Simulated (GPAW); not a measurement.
# Polarising 1T-MnSe2 monolayer with a field along the normal

The dipole of the cell at several fields, atoms fixed. What does the strongest field give, and what length does the slope stand for?

Set-up. GPAW 26.7.0, plane waves (400 eV), PAW setups, PBE, 9×9 mesh, a dipole layer in the vacuum; geometry relaxed without an applied field with GPAW. The cell's area is 10.50 Å², and e/ε0 = 180.95 V Å.

The runs, one held back:

```
field (V/Å)  dipole (e Å)
       −0.2       −0.0603
       −0.1       −0.0301
      −0.05       −0.0151
       0.05        0.0151
        0.1        0.0301
        0.2        0.0603
        0.3             ?
```

To predict: What is the dipole at 0.3 V/Å?

Worked answer. A line through the 6 points has the slope α = 0.301 e Å per V/Å and the intercept p₀ = 0.0000 e Å (r.m.s. residual 3.1e−05). At 0.3 V/Å it gives p = 0.0000 + 0.301 × 0.3 = 0.0904 e Å; the run gives 0.0904 e Å, so the response stays linear to 0.0 % of the induced part. Dividing by ε0 and the area: α/(ε0 A) = 0.301 × 180.95 / 10.50 = 5.19 Å, against 2.88 Å between the outer nuclei.

**Limits.** This is the electronic response alone; ions that move would add to it in polar layers. Spin-polarised runs started from parallel moments; another order may lie lower.

Measured cost of this study's runs, whether or not they are used above (GPAW, PBE, spin-polarised, MnSe2, 3 atoms, k-mesh 9×9), all on 1 thread of Intel Xeon Platinum 8581C at 2.10GHz (Emerald Rapids), shared host:

| run | cutoff | runs | wall time |
| --- | --- | --- | --- |
| relaxation | 600 eV | 1 | 3.2 min |
| whole script | 400 eV | 8 | 40 s to 2.5 min each |

[Logs are printed without paths, hosts, clocks, repeated set-up lines and the standing remarks that a program may print on its own settings, such as how far it seeks lower states.]
